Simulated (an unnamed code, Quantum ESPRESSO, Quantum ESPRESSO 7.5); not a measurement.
# Y(0001), 4 layers, one monolayer of Na on hcp sites: vacuum level and surface dipole

Aim: the work function of each face of Y(0001), 4 layers, one monolayer of Na on hcp sites, and how it moves with functional, pseudopotentials and boundary condition.

Main program and level: Quantum ESPRESSO 7.5; plane-wave DFT, PBE, GBRV ultrasoft pseudopotentials (geometry and cross-check by the unnamed code with PAW datasets; geometry under PBE).

## 1. The starting structure

The cell holds 5 atoms: 4 Y and 1 Na. Cell: a = 3.650 Å, b = 3.650 Å, c = 27.601 Å, α = 90.0°, β = 90.0°, γ = 60.0°. It derives from Y. Vacuum lies along c.

As a file:

```cif
data_structure
_symmetry_space_group_name_H-M 'P 1'
_symmetry_Int_Tables_number 1
_cell_length_a 3.6500
_cell_length_b 3.6500
_cell_length_c 27.6012
_cell_angle_alpha 90.000
_cell_angle_beta 90.000
_cell_angle_gamma 60.000
_cell_volume 318.45
loop_
_atom_site_label
_atom_site_type_symbol
_atom_site_fract_x
_atom_site_fract_y
_atom_site_fract_z
_atom_site_occupancy
Y1 Y 0.66667 0.66667 0.30071 1
Y2 Y 0.00000 0.00000 0.40459 1
Y3 Y 0.66667 0.66667 0.50846 1
Y4 Y 0.00000 0.00000 0.61234 1
Na5 Na 0.66667 0.66667 0.71629 1
```

## 2. Relaxation with the unnamed code

A relaxation in the unnamed code fixes the structure of this slab for the runs on it.

The input, input.yaml:

```yaml
crystal:
  lattice:
    - [3.65, 0.0, 0.0]
    - [1.825, 3.1609927238, 0.0]
    - [0.0, 0.0, 27.601225]
  atoms:
    - { symbol: "Y", position: [0.6666666667, 0.6666666667, 0.3007112909] }
    - { symbol: "Y", position: [0.0, 0.0, 0.4045862095] }
    - { symbol: "Y", position: [0.6666666667, 0.6666666667, 0.5084611281] }
    - { symbol: "Y", position: [0.0, 0.0, 0.6123360467] }
    - { symbol: Na, position: [0.6666666667, 0.6666666667, 0.7162908464] }
kpoints:
  mp_grid: { grid: [6, 6, 1] }
hamiltonian:
  xc: pbe
scf:
  occupations: { method: fermi_dirac, width: 0.1 }
  convergence: { dr2_threshold: 1.0e-08 }
efield:
  axis: 3
  dipole_correction: true
  ramp_position: 0.97
  ramp_width: 0.04
relax:
  f_tol: 0.01
  constraints: [{ sites: [0, 1] }]
output:
  write_potential: true
  write_density: true
  volumetric_format: npy
```

Launch:

```
> dft run input.yaml --threads 4 --pin off --max-ram 8192MiB --backend cpu --events-out ev --progress --plain --runs-dir out
```

Numbers of over 12 decimals in the logs are rounded to 6 here.

The log of the run:

```text
Engine: dft, aarch64-unknown-linux-gnu
Pseudopotentials: kind: paw
Pseudopotential: Y, paw, valence charge 11, recommended cutoff 420 eV (normal), Y.paw
Pseudopotential: Na, paw, valence charge 9, recommended cutoff 420 eV (normal), Na.paw
Functional definition: PBE
  parameter kappa = 0.804
  parameter beta = 0.066725
  exchange = pbe_x(kappa = kappa, mu = beta*pi^2/3)
  correlation = pbe_c(beta = beta)
Crystal: 5 atoms, lattice volume = 318.453 Å³
Basis set: ecut = 420 eV, 6105 PW (Γ), exchange–correlation on 50×50×384 points (8 copies of the dense FFT grid, shifted against one another)
Bands: 32, of which v1, the nominal top of the filled ones, is band 27 counted from 1 (26 counted from 0)
Symmetry: 6 space group operations
Space group: P3m1 (ITA 156), of the structure as read, at distance tolerance 6.8e-5 Å
k-points: 7 of 36 (time reversal used)
Non-local potential: Y, projectors of the file, l = 0: 3, l = 1: 2, l = 2: 2, l = 3: 1
Non-local potential: Na, projectors of the file, l = 0: 3, l = 1: 2, l = 2: 1
PAW form: soft (Blöchl's): semilocal exchange-correlation on the pseudo side does not see the compensation charge
PAW one-centre angular grid: Y, 590 points (default); XC on 64 Gauss nodes
PAW one-centre angular grid: Na, 110 points (default); XC on 64 Gauss nodes
Initial density: superposition of atomic densities (neutral atoms: chi_scale 0, normalization atom), corrected by the library's trained network
Initial wavefunctions: pseudopotential atomic-orbital guess
Functional: x = pbe(κ = 0.804, μ = 0.219515), c = pbe(β = 0.066725)
SCF iter   1: F=—  HF=-16880.192621 eV  |F-HF|=—  |Δ(HF+E_count)|=         —  Δρ=3.27e-3  dr2=1.54e0  ethr=1.77e-3  p=0.043 e·Å  D=2.45e-2 V/Å  ΔV_dip=-0.68 eV  dr2_dipole=6.47e-1  V_vac-E_F(+/−)=2.26/2.94 eV  ⟨swp⟩=8.7  Hψ=1075  notcnv=0
efield: sawtooth ramp at fractional position 0.9700 (set: `efield.ramp_position`, or a place that a band, a saddle search or an elastic batch's reference lends), width 0.0400; the density the first Hamiltonian is built on has a dipole p = 0.043 e·Å; the dipole correction subtracts the counter field D = 2.45e-2 V/Å, which shifts the + side's vacuum level by -0.68 eV against the − side's; the planar-averaged density in the ramp window peaks in size at 4.0e-5 e/Å³
preconditioner: auto → LDOS  [metal: Δε(μ)=0.078 eV  Ē_g=1.939 eV  σ=0.100 eV  W_gap=0.19  n_scr=34 (ndim 8)  ℏωp=7.5 eV  f_vac=0.436  D(μ)=9.15/eV (n_scr^D=74)  β→1.0]
SCF iter   2: F=—  HF=-16880.173531 eV  |F-HF|=—  |Δ(HF+E_count)|=   1.91e-2  Δρ=9.81e-4  dr2=2.01e-2  ethr=1.77e-3  p=0.046 e·Å  D=2.62e-2 V/Å  ΔV_dip=-0.72 eV  dr2_dipole=1.71e-2  V_vac-E_F(+/−)=2.51/3.23 eV  ⟨swp⟩=1.0  Hψ=280  notcnv=0
SCF iter   3: F=—  HF=-16880.174163 eV  |F-HF|=—  |Δ(HF+E_count)|=   6.32e-4  Δρ=5.09e-4  dr2=1.17e-2  ethr=3.80e-5  p=0.062 e·Å  D=3.50e-2 V/Å  ΔV_dip=-0.97 eV  dr2_dipole=1.36e-4  V_vac-E_F(+/−)=2.33/3.29 eV  ⟨swp⟩=2.1  Hψ=362  notcnv=0
SCF iter   4: F=—  HF=-16880.173399 eV  |F-HF|=—  |Δ(HF+E_count)|=   7.64e-4  Δρ=1.41e-4  dr2=1.80e-4  ethr=2.21e-5  p=0.059 e·Å  D=3.36e-2 V/Å  ΔV_dip=-0.93 eV  dr2_dipole=4.72e-5  V_vac-E_F(+/−)=2.40/3.32 eV  ⟨swp⟩=1.6  Hψ=237  notcnv=0
SCF iter   5: F=—  HF=-16880.173425 eV  |F-HF|=—  |Δ(HF+E_count)|=   2.60e-5  Δρ=5.84e-5  dr2=4.16e-5  ethr=3.41e-7  p=0.061 e·Å  D=3.49e-2 V/Å  ΔV_dip=-0.96 eV  dr2_dipole=5.29e-7  V_vac-E_F(+/−)=2.39/3.35 eV  ⟨swp⟩=2.4  Hψ=380  notcnv=0
SCF iter   6: F=—  HF=-16880.173423 eV  |F-HF|=—  |Δ(HF+E_count)|=   1.92e-6  Δρ=2.10e-5  dr2=1.30e-5  ethr=7.86e-8  p=0.062 e·Å  D=3.52e-2 V/Å  ΔV_dip=-0.97 eV  dr2_dipole=5.46e-6  V_vac-E_F(+/−)=2.39/3.36 eV  ⟨swp⟩=2.0  Hψ=354  notcnv=0
SCF iter   7: F=—  HF=-16880.173430 eV  |F-HF|=—  |Δ(HF+E_count)|=   7.13e-6  Δρ=8.47e-6  dr2=1.22e-6  ethr=2.45e-8  p=0.062 e·Å  D=3.53e-2 V/Å  ΔV_dip=-0.97 eV  dr2_dipole=1.42e-7  V_vac-E_F(+/−)=2.39/3.37 eV  ⟨swp⟩=2.3  Hψ=296  notcnv=0
SCF iter   8: F=—  HF=-16880.173615 eV  |F-HF|=—  |Δ(HF+E_count)|=   1.85e-4  Δρ=3.15e-6  dr2=5.15e-8  ethr=2.30e-9  p=0.062 e·Å  D=3.54e-2 V/Å  ΔV_dip=-0.98 eV  dr2_dipole=2.32e-8  V_vac-E_F(+/−)=2.39/3.37 eV  ⟨swp⟩=2.4  Hψ=343  notcnv=0
SCF iter   9: F=—  HF=-16880.173615 eV  |F-HF|=—  |Δ(HF+E_count)|=   4.03e-9  Δρ=1.25e-6  dr2=1.63e-8  ethr=1.89e-11  p=0.062 e·Å  D=3.54e-2 V/Å  ΔV_dip=-0.98 eV  dr2_dipole=5.00e-10  V_vac-E_F(+/−)=2.39/3.37 eV  ⟨swp⟩=10.0  Hψ=1587  notcnv=0
SCF iter  10: F=-16880.173615 eV  HF=-16880.173615 eV  |F-HF|=2.66e-9  |Δ(HF+E_count)|=  2.58e-10  Δρ=5.05e-7  dr2=3.00e-9  ethr=1.89e-11  p=0.062 e·Å  D=3.54e-2 V/Å  ΔV_dip=-0.98 eV  dr2_dipole=5.10e-10  V_vac-E_F(+/−)=2.39/3.37 eV  ⟨swp⟩=8.9  Hψ=1313  notcnv=0
SCF 1 converged in 10 iterations: F = -16880.173615 eV  dr2 = 3.00e-9
  greatest PAW one-centre occupation: 0.999 electrons in one spin orbital (limit 2), on the Na atom at site 4 (counted from 0), in its partial waves of l = 0
relax step   1: F+E_penalty+E_count = -16880.17361479 eV  Δ(F+E_penalty+E_count) = +0.000e0 eV  max|allowed force component| = 2.830e-1 eV/Å  Δτ_max = 0.0000 Å  (10 SCF iters, accepted)
Initial density: handed on by an earlier stage of this run
Initial wavefunctions: those handed on with the density
iter 1 solved again at ethr=8.60e-4 eV; its pass at ethr=3.10e-3 eV (dr2=4.56e-1 eV) is discarded
SCF iter   1: F=—  HF=-16880.205704 eV  |F-HF|=—  |Δ(HF+E_count)|=         —  Δρ=2.80e-3  dr2=5.19e-1  ethr=8.60e-4  p=0.062 e·Å  D=3.54e-2 V/Å  ΔV_dip=-0.98 eV  dr2_dipole=6.04e-2  V_vac-E_F(+/−)=2.41/3.39 eV  ⟨swp⟩=1.1  Hψ=712  notcnv=0
efield: sawtooth ramp at fractional position 0.9700 (set: `efield.ramp_position`, or a place that a band, a saddle search or an elastic batch's reference lends), width 0.0400; the density the first Hamiltonian is built on has a dipole p = 0.062 e·Å; the dipole correction subtracts the counter field D = 3.54e-2 V/Å, which shifts the + side's vacuum level by -0.98 eV against the − side's; the planar-averaged density in the ramp window peaks in size at 4.4e-6 e/Å³
eigensolver tolerance schedule calibrated: the retry pair's looser diagonalisation under-reported the residual by θ = 0.12 (0.22/decade); ethr = c·dr2/N_el runs at the constant in force after the calibration composes with the one it found (an armed cap, an earlier calibration), c = 2.1e-2
preconditioner: auto → LDOS  [metal: Δε(μ)=0.086 eV  Ē_g=1.968 eV  σ=0.100 eV  W_gap=0.21  n_scr=34 (ndim 8)  ℏωp=7.5 eV  f_vac=0.437  D(μ)=8.89/eV (n_scr^D=72)  β→1.0]
[...]
preconditioner: auto → LDOS  [metal: Δε(μ)=0.094 eV  Ē_g=1.954 eV  σ=0.100 eV  W_gap=0.23  n_scr=34 (ndim 8)  ℏωp=7.5 eV  f_vac=0.433  D(μ)=8.87/eV (n_scr^D=72)  β→1.0]
SCF iter   2: F=—  HF=-16880.186737 eV  |F-HF|=—  |Δ(HF+E_count)|=   2.85e-3  Δρ=3.22e-4  dr2=1.93e-3  ethr=2.78e-4  p=0.060 e·Å  D=3.40e-2 V/Å  ΔV_dip=-0.94 eV  dr2_dipole=8.86e-4  V_vac-E_F(+/−)=2.43/3.37 eV  ⟨swp⟩=1.0  Hψ=224  notcnv=0
SCF iter   3: F=—  HF=-16880.186724 eV  |F-HF|=—  |Δ(HF+E_count)|=   1.33e-5  Δρ=1.82e-4  dr2=9.02e-4  ethr=3.64e-6  p=0.062 e·Å  D=3.55e-2 V/Å  ΔV_dip=-0.98 eV  dr2_dipole=7.78e-6  V_vac-E_F(+/−)=2.39/3.37 eV  ⟨swp⟩=2.0  Hψ=315  notcnv=0
SCF iter   4: F=—  HF=-16880.186657 eV  |F-HF|=—  |Δ(HF+E_count)|=   6.72e-5  Δρ=4.71e-5  dr2=1.80e-5  ethr=1.70e-6  p=0.062 e·Å  D=3.51e-2 V/Å  ΔV_dip=-0.97 eV  dr2_dipole=1.95e-9  V_vac-E_F(+/−)=2.40/3.37 eV  ⟨swp⟩=1.7  Hψ=280  notcnv=0
SCF iter   5: F=—  HF=-16880.186661 eV  |F-HF|=—  |Δ(HF+E_count)|=   4.35e-6  Δρ=2.16e-5  dr2=6.44e-6  ethr=3.39e-8  p=0.062 e·Å  D=3.52e-2 V/Å  ΔV_dip=-0.97 eV  dr2_dipole=1.77e-7  V_vac-E_F(+/−)=2.40/3.37 eV  ⟨swp⟩=2.3  Hψ=346  notcnv=0
SCF iter   6: F=—  HF=-16880.186836 eV  |F-HF|=—  |Δ(HF+E_count)|=   1.75e-4  Δρ=5.21e-6  dr2=4.16e-7  ethr=1.22e-8  p=0.062 e·Å  D=3.52e-2 V/Å  ΔV_dip=-0.97 eV  dr2_dipole=8.39e-8  V_vac-E_F(+/−)=2.40/3.37 eV  ⟨swp⟩=2.1  Hψ=304  notcnv=0
SCF iter   7: F=—  HF=-16880.186836 eV  |F-HF|=—  |Δ(HF+E_count)|=   1.60e-8  Δρ=1.76e-6  dr2=3.81e-8  ethr=7.84e-10  p=0.062 e·Å  D=3.52e-2 V/Å  ΔV_dip=-0.97 eV  dr2_dipole=1.76e-9  V_vac-E_F(+/−)=2.40/3.37 eV  ⟨swp⟩=2.1  Hψ=253  notcnv=0
SCF iter   8: F=-16880.186836 eV  HF=-16880.186836 eV  |F-HF|=6.15e-9  |Δ(HF+E_count)|=  6.40e-10  Δρ=6.52e-7  dr2=7.88e-9  ethr=1.89e-11  p=0.062 e·Å  D=3.52e-2 V/Å  ΔV_dip=-0.97 eV  dr2_dipole=3.10e-10  V_vac-E_F(+/−)=2.40/3.37 eV  ⟨swp⟩=9.7  Hψ=1524  notcnv=0
SCF 3 converged in 8 iterations: F = -16880.186836 eV  dr2 = 7.88e-9
relax step   3: F+E_penalty+E_count = -16880.18683631 eV  Δ(F+E_penalty+E_count) = -2.660e-3 eV  max|allowed force component| = 1.121e-2 eV/Å  Δτ_max = 0.0577 Å  (8 SCF iters, accepted)
SCF iter   1: F=—  HF=-16880.186720 eV  |F-HF|=—  |Δ(HF+E_count)|=         —  Δρ=8.39e-5  dr2=7.63e-4  ethr=9.24e-5  p=0.062 e·Å  D=3.52e-2 V/Å  ΔV_dip=-0.97 eV  dr2_dipole=2.33e-4  V_vac-E_F(+/−)=2.40/3.37 eV  ⟨swp⟩=1.6  Hψ=344  notcnv=0
efield: sawtooth ramp at fractional position 0.9700 (set: `efield.ramp_position`, or a place that a band, a saddle search or an elastic batch's reference lends), width 0.0400; the density the first Hamiltonian is built on has a dipole p = 0.062 e·Å; the dipole correction subtracts the counter field D = 3.52e-2 V/Å, which shifts the + side's vacuum level by -0.97 eV against the − side's; the planar-averaged density in the ramp window peaks in size at 7.8e-6 e/Å³
preconditioner: auto → LDOS  [metal: Δε(μ)=0.098 eV  Ē_g=1.954 eV  σ=0.100 eV  W_gap=0.24  n_scr=34 (ndim 8)  ℏωp=7.5 eV  f_vac=0.433  D(μ)=8.91/eV (n_scr^D=72)  β→1.0]
SCF iter   2: F=—  HF=-16880.186721 eV  |F-HF|=—  |Δ(HF+E_count)|=   1.53e-6  Δρ=2.73e-5  dr2=1.80e-5  ethr=1.44e-6  p=0.062 e·Å  D=3.50e-2 V/Å  ΔV_dip=-0.96 eV  dr2_dipole=5.78e-6  V_vac-E_F(+/−)=2.40/3.37 eV  ⟨swp⟩=1.3  Hψ=285  notcnv=0
SCF iter   3: F=—  HF=-16880.186722 eV  |F-HF|=—  |Δ(HF+E_count)|=   3.34e-7  Δρ=1.43e-5  dr2=6.81e-6  ethr=3.40e-8  p=0.062 e·Å  D=3.52e-2 V/Å  ΔV_dip=-0.97 eV  dr2_dipole=8.46e-10  V_vac-E_F(+/−)=2.40/3.37 eV  ⟨swp⟩=2.3  Hψ=350  notcnv=0
SCF iter   4: F=—  HF=-16880.186901 eV  |F-HF|=—  |Δ(HF+E_count)|=   1.79e-4  Δρ=4.44e-6  dr2=1.08e-6  ethr=1.28e-8  p=0.062 e·Å  D=3.52e-2 V/Å  ΔV_dip=-0.97 eV  dr2_dipole=3.59e-8  V_vac-E_F(+/−)=2.40/3.37 eV  ⟨swp⟩=1.3  Hψ=226  notcnv=0
SCF iter   5: F=—  HF=-16880.186901 eV  |F-HF|=—  |Δ(HF+E_count)|=   3.81e-8  Δρ=1.94e-6  dr2=3.68e-8  ethr=2.03e-9  p=0.062 e·Å  D=3.52e-2 V/Å  ΔV_dip=-0.97 eV  dr2_dipole=6.75e-9  V_vac-E_F(+/−)=2.40/3.37 eV  ⟨swp⟩=1.6  Hψ=233  notcnv=0
SCF iter   6: F=-16880.186901 eV  HF=-16880.186901 eV  |F-HF|=4.04e-10  |Δ(HF+E_count)|=   4.97e-9  Δρ=3.25e-7  dr2=8.58e-10  ethr=1.89e-11  p=0.062 e·Å  D=3.52e-2 V/Å  ΔV_dip=-0.97 eV  dr2_dipole=5.12e-11  V_vac-E_F(+/−)=2.40/3.37 eV  ⟨swp⟩=9.9  Hψ=1498  notcnv=0
SCF 4 converged in 6 iterations: F = -16880.186901 eV  dr2 = 8.58e-10
relax step   4: F+E_penalty+E_count = -16880.18690053 eV  Δ(F+E_penalty+E_count) = -6.422e-5 eV  max|allowed force component| = 1.554e-3 eV/Å  Δτ_max = 0.0116 Å  (6 SCF iters, accepted)
NSCF: frozen V_eff on 7 k-points
the band table was solved once a step of the walk had ended and its energy, with any forces and stress, was formed, with the checks that follow a solve (1026 applications of the Hamiltonian). They found nothing against the state; the energy, forces and stress were not computed again (output.eigenvalues in the input reference)
WARN: The output density's exchange-correlation potential varies sharply where the density is thin. Do not read a vacuum level from v_tot or v_xc, or from such a field of the output density. On a cell that repeats whose density bears no net charge and no dipole along the vacuum's axis use v_es (v_loc + v_h of the components); under efield.dipole_correction with no amplitude use v_es + v_field, which holds any externa [...]
SCF converged after 6 iterations
Free energy (F): -16880.186901 eV
Harris-Foulkes:  -16880.186901 eV  (|F-HF|=4.04e-10)
Internal energy: -16879.900887 eV  (E = F + TS)
E sigma→0 (E₀):  -16880.043894 eV
Entropy (-TS):   -0.286014 eV (-57.203 meV/atom)
Fermi energy:    2.790735 eV
Dipole field:    D = 0.035162 V/Å  (p = 0.061881 e·Å, saw-weighted, corrected)
Work function:   Φ+ = 2.3982 eV   Φ− = 3.3688 eV
Levels:          The Fermi level and band energies are counted from a zero that moves with the ramp; work functions are not
--- Per-component energies (eV) ---
  E_band       = -1011.945253
  E_kinetic    = 1335.718113
  E_local      = -28970.033898  (includes V_loc(G=0)·N_el)
  E_nonlocal   = 315.902782
  E_hartree    = 13700.454128
  E_xc         = -728.247457
  E_vxc        = -840.929828  (∫ρ·V_xc dr)
  E_paw        = -11564.554399  (= ΣΔE_a)
  E_vpaw       = -252.957418  (= ΣTr[D̂ρ^β])
  E_aug_tail   = -0.000021  (compensation charges beyond the density's cutoff)
  E_efield     = 0.001088  (sawtooth field / dipole correction)
  E_vefield    = -0.554776  (∫n·V_field dr)
  E_ewald      = 9030.858778
  E_smearing   = -0.286014  (= −TS)
  E_closure    = 0.000000  (closes the sum)
  Σ components = -16880.186901   (vs F -16880.186901, Δ=0.00e0)
--- Forces (eV/Å), atoms counted from 1 ---
  atom   1  Y      0.00000000     0.00000000     0.17998196
  atom   2  Y     -0.00000000    -0.00000000    -0.18146680
  atom   3  Y     -0.00000000     0.00000000     0.00155365
  atom   4  Y      0.00000000    -0.00000000    -0.00106747
  atom   5  Na    -0.00000000     0.00000000     0.00098814
  max |Σ_I F_I| component: 1.05e-5 eV/Å
--- Band table (eV; the first three rows and the last of 7) ---
  k-point 0: bands = [... 23 lower, 0.5496, 1.0608, 2.9577, 3.1682, 3.5269, 3.9500, 4.3410, 4.3410, ... 1 higher]
  k-point 1: bands = [... 23 lower, 1.0139, 1.5184, 2.9230, 3.0948, 3.2686, 3.6791, 3.7551, 3.8964, ... 1 higher]
  k-point 2: bands = [... 23 lower, 1.7212, 2.1324, 2.4552, 2.7402, 2.9540, 3.1617, 3.5665, 3.9152, ... 1 higher]
  k-point 6: bands = [... 23 lower, 2.2956, 2.3716, 2.6070, 2.7042, 3.0867, 3.0930, 3.2003, 3.2836, ... 1 higher]
--- Relaxed structure (4 steps of the walk, 4 accepted, 0 SCFs on fresh bases) ---
  F+E_penalty+E_count = -16880.18690053 eV   max|allowed force component| = 1.554e-3 eV/Å
  atoms:
    - { symbol: Y, position: [0.666667, 0.666667, 0.3007112909] }
    - { symbol: Y, position: [-2.2204460493795607e-17, -2.2204460493795604e-17, 0.404586] }
    - { symbol: Y, position: [0.666667, 0.666667, 0.509318] }
    - { symbol: Y, position: [-2.2204460493795607e-17, -2.2204460493795604e-17, 0.610541] }
    - { symbol: Na, position: [0.666667, 0.666667, 0.718573] }
```

The job ended after 7.2 s (4 threads of Arm Neoverse V2, shared host; peak memory 0.56 GiB).

Relaxation path:

```csv
step,energy less that of the first step (eV),largest force component (eV/Å)
1,0.0000,0.2830
2,-0.0106,0.1061
3,-0.0132,0.0112
4,-0.0133,0.0016
```

The atoms that moved most (Å):

```csv
atom,dx,dy,dz,length
Na5,0.000,0.000,0.063,0.063
Y4,0.000,0.000,-0.050,0.050
Y3,0.000,0.000,0.024,0.024
```

Final coordinates:

```cif
data_structure
_symmetry_space_group_name_H-M 'P 1'
_symmetry_Int_Tables_number 1
_cell_length_a 3.6500
_cell_length_b 3.6500
_cell_length_c 27.6012
_cell_angle_alpha 90.000
_cell_angle_beta 90.000
_cell_angle_gamma 60.000
_cell_volume 318.45
loop_
_atom_site_label
_atom_site_type_symbol
_atom_site_fract_x
_atom_site_fract_y
_atom_site_fract_z
_atom_site_occupancy
Y1 Y 0.66667 0.66667 0.30071 1
Y2 Y 0.00000 0.00000 0.40459 1
Y3 Y 0.66667 0.66667 0.50932 1
Y4 Y 0.00000 0.00000 0.61054 1
Na5 Na 0.66667 0.66667 0.71857 1
```

The relaxation lowers the energy by 3 meV an atom. Held were the atoms numbered 1 and 2; the forces quoted are those on the free ones.

Numbers from this step:

- free energy: -16880.1869 eV
- energy at zero smearing: -16880.0439 eV
- smearing term TS: 0.2860 eV
- Fermi energy: 2.791 eV
- symmetry operations: 6
- work function of the upper face: 2.398 eV
- work function of the lower face: 3.369 eV
- dipole along the normal: 0.06188 e·Å

(Part 1 of 6 ends here.)

[Logs are printed without paths, hosts, clocks, repeated set-up lines and the standing remarks that a program may print on its own settings, such as how far it seeks lower states.]

[Hosts, paths, dates, database ids (printed as entryN), source tags and the programs' standing remarks are cut or masked in the printed files.]

[Maps of the electrostatic potential energy from the unnamed code leave out the sawtooth potential of an applied field or a dipole correction, so their vacuum need not be flat; planar profiles and work functions include it.]
